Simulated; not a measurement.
# FeCo/KZnF3/FeCo: the effect of an inserted layer

Aim: how does a layer inserted at one face change the conductance of FeCo/KZnF3/FeCo? Both electrodes are FeCo B2(001) sqrt2 x sqrt2; the barrier is KZnF3 perovskite(001) (ZnF2 and ZnF2 faces). In the first transport cell, after relaxation, the nearest pair of electrode and barrier is Co–F at 2.12 Å, along the normal, at the lower face and Co–F at 2.12 Å, along the normal, at the upper one. Added layers are forced onto the same net, whatever their own spacing. A cell of one octahedron a layer forbids their tilts. All share a net of side 4.068 Å, which strains the lower electrode by +1.3 % and the barrier by -1.3 %, against typed lattice constants near PBE's. The first steps treat the bulk electrodes alone.

Method: PBE DFT, plane waves, PAW files, in the first sound run; inputs show where later runs differ.

The structure was built from a prototype and need not be the compound's stable phase.

### Step 1. The starting structure

The structure is tetragonal, space group P4/mmm (No. 123). Conventional cell: a = 2.877 Å, b = 2.877 Å, c = 2.814 Å, α = 90.00°, β = 90.00°, γ = 90.00°. Fe has 8 Co at 2.47 Å nearest. Nearest to Co lie 8 Fe at 2.47 Å. Farther neighbours are not listed.

### Step 2. The strained electrode

The electrode is held to the junction's net and relaxed along the normal; its spacing is used for the ideal lead layers.

Contents of input.yaml:

```yaml
crystal:
  lattice:
    - [4.068, 0.0, 0.0]
    - [0.0, 4.068, 0.0]
    - [0.0, 0.0, 2.8144427299]
  atoms:
    - { symbol: Fe, position: [0.0, 0.0, 0.0], spin: 2.4 }
    - { symbol: Fe, position: [0.5, 0.5, 0.0], spin: 2.4 }
    - { symbol: Co, position: [0.5, 0.0, 0.5], spin: 1.7 }
    - { symbol: Co, position: [0.0, 0.5, 0.5], spin: 1.7 }
magnetization:
  spin_polarized: true
kpoints:
  mp_grid: { grid: [8, 8, 11] }
scf:
  occupations: { method: fermi_dirac, width: 0.1 }
  max_iter: 150
hamiltonian:
  xc: pbe
relax:
  f_tol: 0.01
  max_steps: 40
  cell: { fix: [a, b, angles] }
```

Run with:

```sh
$ dft run input.yaml --threads 8 --pin off --max-ram 40960MiB --backend cuda --events-out ev --progress --plain --runs-dir out
```

Numbers of over 12 decimals in the logs are rounded to 6 here.

The program printed:

```text
Engine: dft, aarch64-unknown-linux-gnu
Pseudopotentials: kind: paw
Pseudopotential: Fe, paw, valence charge 16, recommended cutoff 420 eV (normal), Fe.paw
Pseudopotential: Co, paw, valence charge 17, recommended cutoff 420 eV (normal), Co.paw
Functional definition: PBE
  parameter kappa = 0.804
  parameter beta = 0.066725
  exchange = pbe_x(kappa = kappa, mu = beta*pi^2/3)
  correlation = pbe_c(beta = beta)
[...]
Crystal: 4 atoms, lattice volume = 46.575 Å³
Basis set: ecut = 420 eV, 913 PW (Γ), exchange–correlation on 60×60×40 points (8 copies of the dense FFT grid, shifted against one another)
Bands: 45, of which v1, the nominal top of the filled ones, is band 33 counted from 1 (32 counted from 0)
Symmetry: 32 space group operations
Space group: P4/mmm (ITA 123), of the structure as read, at distance tolerance 3.6e-5 Å
Magnetic group: BNS 123.339 (UNI 999), of the structure as read, at distance tolerance 3.6e-5 Å
k-points: 90 of 704
Non-local potential: Fe, projectors of the file, l = 0: 3, l = 1: 2, l = 2: 3, l = 3: 1
Non-local potential: Co, projectors of the file, l = 0: 3, l = 1: 2, l = 2: 3, l = 3: 1
PAW form: soft (Blöchl's): semilocal exchange-correlation on the pseudo side does not see the compensation charge
PAW one-centre angular grid: Fe, 590 points (default); XC on 64 Gauss nodes
PAW one-centre angular grid: Co, 590 points (default); XC on 64 Gauss nodes
Initial density: superposition of atomic densities (chi_scale 0.1, normalization cell)
Starting moments: Σ|m| = 8.2 μB on 4 of 4 sites
Initial wavefunctions: pseudopotential atomic-orbital guess
[...]
Functional: x = pbe(κ = 0.804, μ = 0.219515), c = pbe(β = 0.066725)
SCF iter   1: F=—  HF=-19212.470880 eV  |F-HF|=—  |Δ(HF+E_count)|=         —  Δρ=1.06e-1 (↑1.62e-2 ↓1.06e-1)  dr2=3.92e0  dr2_m=1.02e0  M=8.523 μB ∫|m|=8.638 μB  β_m=0.30  ethr=3.10e-3  ⟨swp⟩=4.8  Hψ=26080  notcnv=0  defer=1
Mixer restart at iter 1: flushing history
preconditioner: auto → Kerker (q_TF=auto, 2.891 Å⁻¹)  [metal: Δε(μ)=0.010 eV  Ē_g=7.607 eV  σ=0.100 eV  W_gap=0.03  n_scr=18 (ndim 8)  ℏωp=31.7 eV  f_vac=0.000  D(μ)=4.59/eV (n_scr^D=62)]
spin=Collinear: Kerker preconditioning applied to the charge; magnetization (m = ρ↑ − ρ↓) channel mixes plain (no charge-response kernel on spin).
SCF iter   2: F=—  HF=-19211.349794 eV  |F-HF|=—  |Δ(HF+E_count)|=    1.12e0  Δρ=6.27e-2 (↑3.18e-2 ↓6.27e-2)  dr2=4.15e-1  dr2_m=9.13e-1  M=8.742 μB ∫|m|=8.924 μB  β_m=0.46  ethr=3.10e-3  ⟨swp⟩=2.3  Hψ=13593  notcnv=0  defer=180
[...]
SCF iter   4: F=—  HF=-19213.601158 eV  |F-HF|=—  |Δ(HF+E_count)|=         —  Δρ=2.31e-2 (↑1.93e-2 ↓2.31e-2)  dr2=3.62e-1  dr2_m=6.99e-2  M=9.031 μB ∫|m|=9.532 μB  β_m=0.73  ethr=3.11e-5  ⟨swp⟩=2.3  Hψ=17090  notcnv=0  defer=180
Mixer restart at iter 4: flushing history
SCF iter   5: F=—  HF=-19213.636203 eV  |F-HF|=—  |Δ(HF+E_count)|=   3.50e-2  Δρ=1.71e-2 (↑1.71e-2 ↓1.57e-2)  dr2=2.12e-1  dr2_m=4.74e-3  M=9.027 μB ∫|m|=9.557 μB  β_m=0.60  ethr=3.11e-5  ⟨swp⟩=2.9  Hψ=19894  notcnv=0  defer=180
[...]
SCF iter  14: F=-19213.574665 eV  HF=-19213.574665 eV  |F-HF|=2.87e-9  |Δ(HF+E_count)|=   1.65e-9  Δρ=2.07e-6 (↑6.52e-7 ↓2.07e-6)  dr2=3.07e-9  dr2_m=2.33e-10  M=9.027 μB ∫|m|=9.581 μB  ethr=9.32e-12  ⟨swp⟩=1.3  Hψ=19620  notcnv=0
SCF 1 converged in 14 iterations: F = -19213.574665 eV  dr2 = 3.07e-9
  greatest PAW one-centre occupation: 1.002 electrons in one spin orbital (limit 2), on the Fe atom at site 1 (counted from 0), in its partial waves of l = 1
relax step   1: F+E_penalty+E_count = -19213.57466549 eV  Δ(F+E_penalty+E_count) = +0.000e0 eV  max|allowed force component| = 1.292e-26 eV/Å  Δτ_max = 0.0000 Å  P = -2.287 GPa  Ω = 46.575 Å³  fix = [a, b, alpha, beta, gamma]  reactions: a -3.028, b -3.028 GPa  (14 SCF iters, dr2 threshold 1.00e-7 eV, accepted)
[...]
Crystal: 4 atoms, lattice volume = 46.493 Å³
[...]
Starting moments: Σ|m| = 8.2 μB on 4 of 4 sites; this step starts from the density that it was given
[...]
iter 1 solved again at ethr=1.39e-7 eV; its pass at ethr=3.10e-3 eV (dr2=9.17e-5 eV) is discarded
[...]
SCF 2 converged in 7 iterations: F = -19213.575036 eV  dr2 = 3.01e-7
relax step   2: F+E_penalty+E_count = -19213.57503581 eV  Δ(F+E_penalty+E_count) = -3.703e-4 eV  max|allowed force component| = 2.679e-25 eV/Å  Δτ_max = 0.0000 Å  P = -1.962 GPa  Ω = 46.493 Å³  energy of the carried Pulay correction = +7.379e-5 eV  fix = [a, b, alpha, beta, gamma]  reactions: a -2.769, b -2.769 GPa  (7 SCF iters, dr2 threshold 4.00e-7 eV, accepted)
[...]
SCF 3 converged in 7 iterations: F = -19213.575159 eV  dr2 = 2.04e-7
relax step   3: F+E_penalty+E_count = -19213.57515889 eV  Δ(F+E_penalty+E_count) = -1.231e-4 eV  max|allowed force component| = 1.434e-26 eV/Å  Δτ_max = 0.0000 Å  P = -1.711 GPa  Ω = 46.430 Å³  energy of the carried Pulay correction = +1.301e-4 eV  fix = [a, b, alpha, beta, gamma]  reactions: a -2.570, b -2.570 GPa  (7 SCF iters, dr2 threshold 3.03e-7 eV, accepted)
[...]
SCF 4 converged in 10 iterations: F = -19213.575044 eV  dr2 = 2.10e-11
relax step   4: F+E_penalty+E_count = -19213.57504369 eV  Δ(F+E_penalty+E_count) = +1.152e-4 eV  max|allowed force component| = 4.291e-28 eV/Å  Δτ_max = 0.0000 Å  P = -1.714 GPa  Ω = 46.430 Å³  fix = [a, b, alpha, beta, gamma]  reactions: a -2.571, b -2.571 GPa  stress off target by 1.95e-3 GPa on what of the cell is left free  SCF on the basis re-selected at this cell (its energy is not comparable with the rows above)  (10 SCF iters)
[...]
SCF converged after 10 iterations
Magnetization: 9.0162 μB (37.5081 up, 28.4919 down)
Absolute magnetization: 9.5681 μB (∫|ρ↑−ρ↓|, with the PAW one-centre terms)
Spin contamination: 0.1680 ħ² per cell (⟨S²⟩ above its minimum at these occupations)
Per-site moments (μB) at R_I (Å): [(2.797796, 1.019225), (2.797796, 1.019225), (1.820237, 1.019225), (1.820237, 1.019225)]
Free energy (F): -19213.575044 eV
Harris-Foulkes:  -19213.575044 eV  (|F-HF|=1.82e-11)
Internal energy: -19213.484215 eV  (E = F + TS)
E sigma→0 (E₀):  -19213.529629 eV
Entropy (-TS):   -0.090829 eV (-22.707 meV/atom)
Fermi energy:    18.142177 eV
--- Per-component energies (eV) ---
  E_band       = -972.625973
  E_kinetic    = 1600.611763
  E_local      = -10044.698579  (includes V_loc(G=0)·N_el)
  E_nonlocal   = 1349.564669
  E_hartree    = 4205.017219
  E_xc         = -551.787969
  E_vxc        = -711.242223  (∫ρ·V_xc dr)
  E_paw        = -5764.798524  (= ΣΔE_a)
  E_vpaw       = -1576.897718  (= ΣTr[D̂ρ^β])
  E_aug_tail   = 0.001797  (compensation charges beyond the density's cutoff)
  E_ewald      = -10007.394590
  E_smearing   = -0.090829  (= −TS)
  E_closure    = -0.000000  (closes the sum)
  Σ components = -19213.575044   (vs F -19213.575044, Δ=0.00e0)
--- Forces (eV/Å), atoms counted from 1 ---
  atom   1  Fe     0.00000000     0.00000000     0.00000000
  atom   2  Fe     0.00000000     0.00000000     0.00000000
  atom   3  Co     0.00000000    -0.00000000     0.00000000
  atom   4  Co    -0.00000000    -0.00000000     0.00000000
  max |Σ_I F_I| component: 2.02e-28 eV/Å
--- Stress (GPa, compression-positive) ---
       -2.571381      -0.000000       0.000000
       -0.000000      -2.571381       0.000000
        0.000000       0.000000       0.001947
  P = ⅓ Tr σ = -1.7136 GPa (-17.136 kbar)
--- Band table (eV; the first three rows and the last of 180) ---
  k-point 0 ↑: bands = [... 29 lower, 16.2081, 16.2104, 16.3665, 17.2587, 17.2587, 17.2966, 17.4981, 17.4981, ... 8 higher]
  k-point 1 ↑: bands = [... 29 lower, 16.1786, 16.2290, 16.3698, 16.6420, 16.6420, 17.1243, 17.1243, 17.2488, ... 8 higher]
  k-point 2 ↑: bands = [... 29 lower, 16.1432, 16.1862, 16.2435, 16.2866, 16.3784, 16.7804, 16.7804, 17.1097, ... 8 higher]
  k-point 89 ↓: bands = [... 29 lower, 18.6956, 18.9865, 18.9865, 19.0182, 19.0182, 19.7572, 19.7572, 19.8904, ... 8 higher]
--- Relaxed structure (3 steps of the walk, 3 accepted, 1 SCFs on fresh bases) ---
  F+E_penalty+E_count = -19213.57504369 eV   max|allowed force component| = 4.291e-28 eV/Å   (the final SCF, on the basis selected at the relaxed cell)
  cell:  # Å, volume = 46.4299 Å³
    - [4.068, 0, 0.0]
    - [0, 4.068, 0.0]
    - [0.0, 0.0, 2.805664]
  atoms:
    - { symbol: Fe, position: [0, 0, 0.0] }
    - { symbol: Fe, position: [0.5, 0.5, 0.0] }
    - { symbol: Co, position: [0.5, 0, 0.5] }
    - { symbol: Co, position: [0, 0.5, 0.5] }
```

Wall time 6.3 s (1 × NVIDIA GB200 with 8 threads of Arm Neoverse V2, shared host); peak memory 1.1 GiB.

The steps of the relaxation:

| step | energy less that of the first step (eV) | largest force component (eV/Å) | pressure (GPa) | volume (Å³) |
| --- | --- | --- | --- | --- |
| 1 | 0.0000 | 0.0000 | -2.29 | 46.58 |
| 2 | -0.0004 | 0.0000 | -1.96 | 46.49 |
| 3 | -0.0005 | 0.0000 | -1.71 | 46.43 |
| 4 | -0.0004 | 0.0000 | -1.71 | 46.43 |

The log counts 1 steps on a newly chosen plane-wave basis, not all of them marked here; energy and pressure can jump at such steps.

The run keeps the 32 symmetry operations that it works with, so distortions that break them were not tested.

| cell as run | before | after | change |
| --- | --- | --- | --- |
| a (Å) | 4.068 | 4.068 | +0.0 % |
| b (Å) | 4.068 | 4.068 | +0.0 % |
| c (Å) | 2.814 | 2.806 | -0.3 % |
| volume (Å³/atom) | 11.64 | 11.61 | -0.3 % |

Numbers from this step:

```yaml
free_energy: -19213.5750 eV
fermi_energy: 18.14 eV
magnetization: 9.016 μB
absolute_magnetization: 9.568 μB
pressure: -1.714 GPa
```

(Part 1 of 11 ends here.)

[Logs are printed without paths, hosts, clocks, repeated set-up lines and the standing remarks that a program may print on its own settings, such as how far it seeks lower states.]

[Hosts, paths, dates, database ids (printed as entryN), source tags and the programs' standing remarks are cut or masked in the printed files.]
